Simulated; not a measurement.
# Cl on Mo(110): change of the work function, part 2 of 4

Aim: the work function of Mo(110) at several coverages of Cl (hollow site), and the dipole that each adsorbate carries.

Plane-wave DFT, PBE, built-in PAW.

So far, work function, upper face (eV): step 2 (the clean slab) 4.60.

## (3) Adsorbate added, k-mesh 4×4×1, coverage 0.111 ML

System of this step: Cl/Mo(110). The cell holds 37 atoms: 36 Mo and 1 Cl. Cell: a = 8.184 Å, b = 8.184 Å, c = 26.782 Å, α = 90.0°, β = 90.0°, γ = 70.5°. Vacuum lies along c.

The clean slab as it ended is repeated in the plane and the adsorbate is set on one face; the cell's size fixes the coverage, and the k-mesh shrinks with it to keep the sampling density about even. Adsorbate and upper layers relax, since the dipole depends on the height.

input.yaml reads:

```yaml
crystal:
  lattice:
    - [6.6821590821, -4.725, 0.0]
    - [6.6821590821, 4.725, 0.0]
    - [0.0, 0.0, 26.7815443453]
  atoms:
    - { symbol: Mo, position: [0.0, 0.0, 0.3360523159] }
    - { symbol: Mo, position: [0.1666666667, 0.1666666667, 0.4192210209] }
    - { symbol: Mo, position: [0.0, 0.0, 0.5032199017] }
    - { symbol: Mo, position: [0.1666666667, 0.1666666667, 0.5833553754] }
    - { symbol: Mo, position: [0.0, 0.3333333333, 0.3360523159] }
    - { symbol: Mo, position: [0.1666666667, 0.5, 0.4192210209] }
    - { symbol: Mo, position: [0.0, 0.3333333333, 0.5032199017] }
    - { symbol: Mo, position: [0.1666666667, 0.5, 0.5833553754] }
    - { symbol: Mo, position: [0.0, 0.6666666667, 0.3360523159] }
    - { symbol: Mo, position: [0.1666666667, 0.8333333333, 0.4192210209] }
    - { symbol: Mo, position: [0.0, 0.6666666667, 0.5032199017] }
    - { symbol: Mo, position: [0.1666666667, 0.8333333333, 0.5833553754] }
    - { symbol: Mo, position: [0.3333333333, 0.0, 0.3360523159] }
    - { symbol: Mo, position: [0.5, 0.1666666667, 0.4192210209] }
    - { symbol: Mo, position: [0.3333333333, 0.0, 0.5032199017] }
    - { symbol: Mo, position: [0.5, 0.1666666667, 0.5833553754] }
    - { symbol: Mo, position: [0.3333333333, 0.3333333333, 0.3360523159] }
    - { symbol: Mo, position: [0.5, 0.5, 0.4192210209] }
    - { symbol: Mo, position: [0.3333333333, 0.3333333333, 0.5032199017] }
    - { symbol: Mo, position: [0.5, 0.5, 0.5833553754] }
    - { symbol: Mo, position: [0.3333333333, 0.6666666667, 0.3360523159] }
    - { symbol: Mo, position: [0.5, 0.8333333333, 0.4192210209] }
    - { symbol: Mo, position: [0.3333333333, 0.6666666667, 0.5032199017] }
    - { symbol: Mo, position: [0.5, 0.8333333333, 0.5833553754] }
    - { symbol: Mo, position: [0.6666666667, 0.0, 0.3360523159] }
    - { symbol: Mo, position: [0.8333333333, 0.1666666667, 0.4192210209] }
    - { symbol: Mo, position: [0.6666666667, 0.0, 0.5032199017] }
    - { symbol: Mo, position: [0.8333333333, 0.1666666667, 0.5833553754] }
    - { symbol: Mo, position: [0.6666666667, 0.3333333333, 0.3360523159] }
    - { symbol: Mo, position: [0.8333333333, 0.5, 0.4192210209] }
    - { symbol: Mo, position: [0.6666666667, 0.3333333333, 0.5032199017] }
    - { symbol: Mo, position: [0.8333333333, 0.5, 0.5833553754] }
    - { symbol: Mo, position: [0.6666666667, 0.6666666667, 0.3360523159] }
    - { symbol: Mo, position: [0.8333333333, 0.8333333333, 0.4192210209] }
    - { symbol: Mo, position: [0.6666666667, 0.6666666667, 0.5032199017] }
    - { symbol: Mo, position: [0.8333333333, 0.8333333333, 0.5833553754] }
    - { symbol: Cl, position: [0.28, 0.28, 0.6639476841] }
kpoints:
  mp_grid: { grid: [4, 4, 1] }
hamiltonian:
  xc: pbe
scf:
  occupations: { method: fermi_dirac, width: 0.1 }
  convergence: { dr2_threshold: 1.0e-08 }
efield:
  axis: 3
  dipole_correction: true
  ramp_position: 0.97
  ramp_width: 0.06
relax:
  f_tol: 0.02
  max_steps: 60
  constraints:
    - { sites: [0, 1, 4, 5, 8, 9, 12, 13, 16, 17, 20, 21, 24, 25, 28, 29, 32, 33] }
output:
  write_potential: true
  write_density: true
  volumetric_format: npy
```

Started as:

```sh
$ dft run input.yaml --threads 4 --pin off --max-ram 16384MiB --backend cpu --events-out ev --progress --plain --runs-dir out
```

Numbers of over 12 decimals in the logs are rounded to 6 here.

Log:

```text
[...]
Crystal: 37 atoms, lattice volume = 1691.158 Å³
Basis set: ecut = 420 eV, 33101 PW (Γ), exchange–correlation on 120×120×360 points (8 copies of the dense FFT grid, shifted against one another)
Bands: 307, of which v1, the nominal top of the filled ones, is band 256 counted from 1 (255 counted from 0)
Symmetry: 2 space group operations
[...]
k-points: 7 of 16 (time reversal used)
[...]
SCF iter   1: F=—  HF=-179477.066554 eV  |F-HF|=—  |Δ(HF+E_count)|=         —  Δρ=4.12e-3  dr2=2.02e0  ethr=1.77e-3  p=0.046 e·Å  D=4.94e-3 V/Å  ΔV_dip=-0.13 eV  dr2_dipole=2.45e-1  V_vac-E_F(+/−)=4.69/4.83 eV  ⟨swp⟩=10.1  Hψ=10989  notcnv=0
[...]
SCF iter  10: F=-179477.013140 eV  HF=-179477.013140 eV  |F-HF|=1.33e-8  |Δ(HF+E_count)|=   3.87e-8  Δρ=3.37e-7  dr2=4.43e-9  ethr=1.96e-12  p=0.000 e·Å  D=3.24e-5 V/Å  ΔV_dip=-0.00 eV  dr2_dipole=2.45e-10  V_vac-E_F(+/−)=4.68/4.68 eV  ⟨swp⟩=10.4  Hψ=15031  notcnv=0
SCF 1 converged in 10 iterations: F = -179477.013140 eV  dr2 = 4.43e-9
[...]
relax step   1: F+E_penalty+E_count = -179477.01313995 eV  Δ(F+E_penalty+E_count) = +0.000e0 eV  max|allowed force component| = 1.027e0 eV/Å  Δτ_max = 0.0000 Å  (10 SCF iters, accepted)
[...]
SCF iter  10: F=-179477.163755 eV  HF=-179477.163755 eV  |F-HF|=1.18e-8  |Δ(HF+E_count)|=   1.95e-8  Δρ=2.94e-7  dr2=2.34e-9  ethr=1.96e-12  p=0.050 e·Å  D=5.34e-3 V/Å  ΔV_dip=-0.14 eV  dr2_dipole=3.61e-11  V_vac-E_F(+/−)=4.53/4.68 eV  ⟨swp⟩=10.4  Hψ=14927  notcnv=0
SCF 2 converged in 10 iterations: F = -179477.163755 eV  dr2 = 2.34e-9
relax step   2: F+E_penalty+E_count = -179477.16375516 eV  Δ(F+E_penalty+E_count) = -1.506e-1 eV  max|allowed force component| = 3.790e-1 eV/Å  Δτ_max = 0.1717 Å  (10 SCF iters, accepted)
SCF iter   1: F=—  HF=-179477.201797 eV  |F-HF|=—  |Δ(HF+E_count)|=         —  Δρ=2.14e-3  dr2=1.14e-1  ethr=1.68e-4  p=0.050 e·Å  D=5.34e-3 V/Å  ΔV_dip=-0.14 eV  dr2_dipole=2.11e-2  V_vac-E_F(+/−)=4.53/4.67 eV  ⟨swp⟩=2.3  Hψ=3675  notcnv=0
[...]
SCF iter   9: F=-179477.191751 eV  HF=-179477.191751 eV  |F-HF|=1.14e-8  |Δ(HF+E_count)|=   3.04e-8  Δρ=2.76e-7  dr2=2.60e-9  ethr=1.96e-12  p=0.060 e·Å  D=6.42e-3 V/Å  ΔV_dip=-0.17 eV  dr2_dipole=1.57e-13  V_vac-E_F(+/−)=4.51/4.68 eV  ⟨swp⟩=10.7  Hψ=15401  notcnv=0
SCF 3 converged in 9 iterations: F = -179477.191751 eV  dr2 = 2.60e-9
relax step   3: F+E_penalty+E_count = -179477.19175128 eV  Δ(F+E_penalty+E_count) = -2.800e-2 eV  max|allowed force component| = 1.666e-1 eV/Å  Δτ_max = 0.0439 Å  (9 SCF iters, accepted)
SCF iter   1: F=—  HF=-179477.197194 eV  |F-HF|=—  |Δ(HF+E_count)|=         —  Δρ=6.88e-4  dr2=7.05e-3  ethr=2.49e-5  p=0.060 e·Å  D=6.42e-3 V/Å  ΔV_dip=-0.17 eV  dr2_dipole=4.45e-4  V_vac-E_F(+/−)=4.51/4.68 eV  ⟨swp⟩=2.0  Hψ=3608  notcnv=0
[...]
SCF iter   8: F=-179477.197154 eV  HF=-179477.197154 eV  |F-HF|=9.31e-9  |Δ(HF+E_count)|=   1.95e-8  Δρ=2.54e-7  dr2=1.81e-9  ethr=1.96e-12  p=0.056 e·Å  D=5.98e-3 V/Å  ΔV_dip=-0.16 eV  dr2_dipole=1.04e-11  V_vac-E_F(+/−)=4.52/4.68 eV  ⟨swp⟩=7.6  Hψ=16242  notcnv=0
SCF 4 converged in 8 iterations: F = -179477.197154 eV  dr2 = 1.81e-9
relax step   4: F+E_penalty+E_count = -179477.19715417 eV  Δ(F+E_penalty+E_count) = -5.403e-3 eV  max|allowed force component| = 1.399e-2 eV/Å  Δτ_max = 0.0178 Å  (8 SCF iters, accepted)
NSCF: frozen V_eff on 7 k-points
[...]
WARN: The output density's exchange-correlation potential varies sharply where the density is thin. Do not read a vacuum level from v_tot or v_xc, or from such a field of the output density. On a cell that repeats whose density bears no net charge and no dipole along the vacuum's axis use v_es (v_loc + v_h of the components); under efield.dipole_correction with no amplitude use v_es + v_field, which holds any externa [...]
SCF converged after 8 iterations
Free energy (F): -179477.197154 eV
[...]
Internal energy: -179476.153387 eV  (E = F + TS)
E sigma→0 (E₀):  -179476.675270 eV
Entropy (-TS):   -1.043768 eV (-28.210 meV/atom)
Fermi energy:    4.176489 eV
Dipole field:    D = 0.005975 V/Å  (p = 0.055841 e·Å, saw-weighted, corrected)
Work function:   Φ+ = 4.5178 eV   Φ− = 4.6779 eV
[...]
--- Forces (eV/Å), atoms counted from 1 ---
  atom   1  Mo     0.01062354     0.00000000     0.52362179
  atom   2  Mo     0.06082864     0.00000000    -0.44163999
  atom   3  Mo    -0.00503581     0.00000000     0.00092683
  atom   4  Mo     0.00201447     0.00000000     0.00781548
  atom   5  Mo    -0.00151993    -0.02058102     0.49226031
  atom   6  Mo    -0.00440525    -0.00120227    -0.44462706
  atom   7  Mo     0.00151943     0.00260624     0.00579394
  atom   8  Mo     0.00958664     0.00984989     0.00098325
  atom   9  Mo     0.00087301    -0.02653696     0.50173884
  atom  10  Mo     0.04357992     0.02110466    -0.52758352
  atom  11  Mo     0.00432983    -0.00406920     0.00440921
  atom  12  Mo    -0.00589068    -0.00515979     0.00148100
  atom  13  Mo    -0.00151993     0.02058102     0.49226031
  atom  14  Mo    -0.00440525     0.00120227    -0.44462706
  atom  15  Mo     0.00151943    -0.00260624     0.00579394
  atom  16  Mo     0.00958664    -0.00984989     0.00098325
  atom  17  Mo    -0.01553708     0.00000000     0.48838593
  atom  18  Mo    -0.02308815     0.00000000    -0.50320041
  atom  19  Mo     0.00363659     0.00000000    -0.00746475
  atom  20  Mo     0.00409127     0.00000000     0.00832648
  atom  21  Mo    -0.01029263    -0.01794669     0.49203424
  atom  22  Mo    -0.03134675    -0.01222760    -0.54344579
  atom  23  Mo    -0.00216383     0.00003422    -0.00412488
  atom  24  Mo    -0.00122604     0.00494149    -0.00034460
  atom  25  Mo     0.00087301     0.02653696     0.50173884
  atom  26  Mo     0.04357992    -0.02110466    -0.52758352
  atom  27  Mo     0.00432983     0.00406920     0.00440921
  atom  28  Mo    -0.00589068     0.00515979     0.00148100
  atom  29  Mo    -0.01029263     0.01794669     0.49203424
  atom  30  Mo    -0.03134675     0.01222760    -0.54344579
  atom  31  Mo    -0.00216383    -0.00003422    -0.00412488
  atom  32  Mo    -0.00122604    -0.00494149    -0.00034460
  atom  33  Mo     0.02547542     0.00000000     0.51907127
  atom  34  Mo    -0.05603279     0.00000000    -0.52271515
  atom  35  Mo    -0.00779660     0.00000000    -0.01005971
  atom  36  Mo     0.00874076     0.00000000    -0.01217537
  atom  37  Cl    -0.01399149     0.00000000    -0.00803709
  max |Σ_I F_I| component: 1.62e-5 eV/Å
--- Band table (eV; the first three rows and the last of 7) ---
  k-point 0: bands = [... 252 lower, 4.0014, 4.1920, 4.2957, 4.4384, 4.5016, 4.5243, 4.5283, 4.7242, ... 47 higher]
  k-point 1: bands = [... 252 lower, 4.0962, 4.1701, 4.3270, 4.3848, 4.4454, 4.4993, 4.5409, 4.5967, ... 47 higher]
  k-point 2: bands = [... 252 lower, 4.1038, 4.1425, 4.1658, 4.1922, 4.2838, 4.3139, 4.4038, 4.4647, ... 47 higher]
  k-point 6: bands = [... 252 lower, 3.7071, 3.7146, 3.7251, 3.7448, 3.8382, 3.9304, 3.9775, 3.9856, ... 47 higher]
--- Relaxed structure (4 steps of the walk, 4 accepted, 0 SCFs on fresh bases) ---
  F+E_penalty+E_count = -179477.19715417 eV   max|allowed force component| = 1.399e-2 eV/Å
  atoms:
    - { symbol: Mo, position: [0.0, 0.0, 0.3360523159] }
    - { symbol: Mo, position: [0.1666666667, 0.1666666667, 0.4192210209] }
    - { symbol: Mo, position: [0.000426742, 0.000426742, 0.502958] }
    - { symbol: Mo, position: [0.161332, 0.161332, 0.584903] }
    - { symbol: Mo, position: [2.7755575615628914e-17, 0.333333, 0.3360523159] }
    - { symbol: Mo, position: [0.166667, 0.5, 0.4192210209] }
    - { symbol: Mo, position: [0.000755284, 0.334066, 0.503691] }
    - { symbol: Mo, position: [0.169433, 0.500614, 0.584783] }
    - { symbol: Mo, position: [0.0, 0.6666666667, 0.3360523159] }
    - { symbol: Mo, position: [0.166667, 0.8333333333, 0.4192210209] }
    - { symbol: Mo, position: [-0.00104937, 0.668647, 0.502611] }
    - { symbol: Mo, position: [0.167985, 0.832064, 0.583394] }
    - { symbol: Mo, position: [0.333333, 2.7755575615628914e-17, 0.3360523159] }
    - { symbol: Mo, position: [0.5, 0.166667, 0.4192210209] }
    - { symbol: Mo, position: [0.334066, 0.000755284, 0.503691] }
    - { symbol: Mo, position: [0.500614, 0.169433, 0.584783] }
    - { symbol: Mo, position: [0.333333, 0.333333, 0.3360523159] }
    - { symbol: Mo, position: [0.5, 0.5, 0.4192210209] }
    - { symbol: Mo, position: [0.333171, 0.333171, 0.503493] }
    - { symbol: Mo, position: [0.504244, 0.504244, 0.582937] }
    - { symbol: Mo, position: [0.3333333333, 0.666667, 0.3360523159] }
    - { symbol: Mo, position: [0.500000, 0.833333, 0.4192210209] }
    - { symbol: Mo, position: [0.332312, 0.666640, 0.503172] }
    - { symbol: Mo, position: [0.500855, 0.832736, 0.583059] }
    - { symbol: Mo, position: [0.6666666667, 0.0, 0.3360523159] }
    - { symbol: Mo, position: [0.8333333333, 0.166667, 0.4192210209] }
    - { symbol: Mo, position: [0.668647, -0.00104937, 0.502611] }
    - { symbol: Mo, position: [0.832064, 0.167985, 0.583394] }
    - { symbol: Mo, position: [0.666667, 0.3333333333, 0.3360523159] }
    - { symbol: Mo, position: [0.833333, 0.500000, 0.4192210209] }
    - { symbol: Mo, position: [0.666640, 0.332312, 0.503172] }
    - { symbol: Mo, position: [0.832736, 0.500855, 0.583059] }
    - { symbol: Mo, position: [0.6666666667, 0.6666666667, 0.3360523159] }
    - { symbol: Mo, position: [0.8333333333, 0.8333333333, 0.4192210209] }
    - { symbol: Mo, position: [0.666586, 0.666586, 0.503236] }
    - { symbol: Mo, position: [0.834202, 0.834202, 0.582969] }
    - { symbol: Cl, position: [0.281305, 0.281305, 0.656726] }
```

The job ended after 12 min (4 threads of Arm Neoverse V1, shared host; peak memory 9.4 GiB).

This run has no spin polarisation although its electron count is odd.

Relaxation path:

```tsv
step	energy less that of the first step (eV)	largest force component (eV/Å)
1	0.0000	1.0271
2	-0.1506	0.3790
3	-0.1786	0.1666
4	-0.1840	0.0140
```

The run keeps the 2 symmetry operations that it works with, so distortions that break them were not tested.

The atoms that moved most (Å):

```tsv
atom	dx	dy	dz	length
Cl37	0.017	0.000	-0.193	0.194
Mo4	-0.071	0.000	0.041	0.082
Mo20	0.057	0.000	-0.011	0.058
Mo16	0.023	0.010	0.038	0.046
Mo8	0.023	-0.010	0.038	0.046
Mo27	0.006	-0.014	-0.016	0.023
Mo11	0.006	0.014	-0.016	0.023
Mo15	0.010	0.000	0.013	0.016
```

The relaxed structure:

```cif
data_structure
_symmetry_space_group_name_H-M 'P 1'
_symmetry_Int_Tables_number 1
_cell_length_a 8.1839
_cell_length_b 8.1839
_cell_length_c 26.7815
_cell_angle_alpha 90.000
_cell_angle_beta 90.000
_cell_angle_gamma 70.529
_cell_volume 1691.16
loop_
_atom_site_label
_atom_site_type_symbol
_atom_site_fract_x
_atom_site_fract_y
_atom_site_fract_z
_atom_site_occupancy
Mo1 Mo 0.00000 0.00000 0.33605 1
Mo2 Mo 0.16667 0.16667 0.41922 1
Mo3 Mo 0.00043 0.00043 0.50296 1
Mo4 Mo 0.16133 0.16133 0.58490 1
Mo5 Mo 0.00000 0.33333 0.33605 1
Mo6 Mo 0.16667 0.50000 0.41922 1
Mo7 Mo 0.00076 0.33407 0.50369 1
Mo8 Mo 0.16943 0.50061 0.58478 1
Mo9 Mo 0.00000 0.66667 0.33605 1
Mo10 Mo 0.16667 0.83333 0.41922 1
Mo11 Mo 0.99895 0.66865 0.50261 1
Mo12 Mo 0.16798 0.83206 0.58339 1
Mo13 Mo 0.33333 0.00000 0.33605 1
Mo14 Mo 0.50000 0.16667 0.41922 1
Mo15 Mo 0.33407 0.00076 0.50369 1
Mo16 Mo 0.50061 0.16943 0.58478 1
Mo17 Mo 0.33333 0.33333 0.33605 1
Mo18 Mo 0.50000 0.50000 0.41922 1
Mo19 Mo 0.33317 0.33317 0.50349 1
Mo20 Mo 0.50424 0.50424 0.58294 1
Mo21 Mo 0.33333 0.66667 0.33605 1
Mo22 Mo 0.50000 0.83333 0.41922 1
Mo23 Mo 0.33231 0.66664 0.50317 1
Mo24 Mo 0.50086 0.83274 0.58306 1
Mo25 Mo 0.66667 0.00000 0.33605 1
Mo26 Mo 0.83333 0.16667 0.41922 1
Mo27 Mo 0.66865 0.99895 0.50261 1
Mo28 Mo 0.83206 0.16798 0.58339 1
Mo29 Mo 0.66667 0.33333 0.33605 1
Mo30 Mo 0.83333 0.50000 0.41922 1
Mo31 Mo 0.66664 0.33231 0.50317 1
Mo32 Mo 0.83274 0.50086 0.58306 1
Mo33 Mo 0.66667 0.66667 0.33605 1
Mo34 Mo 0.83333 0.83333 0.41922 1
Mo35 Mo 0.66659 0.66659 0.50324 1
Mo36 Mo 0.83420 0.83420 0.58297 1
Cl37 Cl 0.28131 0.28131 0.65673 1
```

This step gave:

| Property | Result |
| --- | --- |
| energy at zero smearing | -179476.6753 eV |
| work function, upper face | 4.518 eV |
| work function, lower face | 4.678 eV |
| dipole along the normal | 0.05584 e·Å |
| step between the vacuum levels | -0.1600 eV |

Running mean over 2.227 Å of the planar mean; the ramp of the sawtooth is left out. The electron's electrostatic potential energy less the Fermi level by z:

```tsv
z (Å)	electron's electrostatic potential energy less the Fermi level (eV)
4	4.68
5	4.66
6	4.54
7	3.19
8	-5.99
9	-12.4
10	-12.7
11	-12.9
12	-12.7
13	-12.8
14	-13.3
15	-13.3
16	-11.8
17	-2.56
18	2.95
19	4.17
20	4.50
21	4.52
22	4.52
23	4.52
```

The relaxation took 4 steps and lowered the energy by 0.18 eV; the largest force on the free atoms ends at 0.014 eV/Å.

The covered face has 4.52 eV, -0.08 eV against the clean one; the bare back face has moved by -0.02 eV, a measure of how thin the slab is.

(Continued in part 3 of 4.)

[Logs are printed without paths, hosts, clocks, repeated set-up lines and the standing remarks that a program may print on its own settings, such as how far it seeks lower states.]

[Hosts, paths, dates, database ids (printed as entryN), source tags and the programs' standing remarks are cut or masked in the printed files.]

[Maps of the electrostatic potential energy from the program leave out the sawtooth potential of an applied field or a dipole correction, so their vacuum need not be flat; planar profiles and work functions include it.]
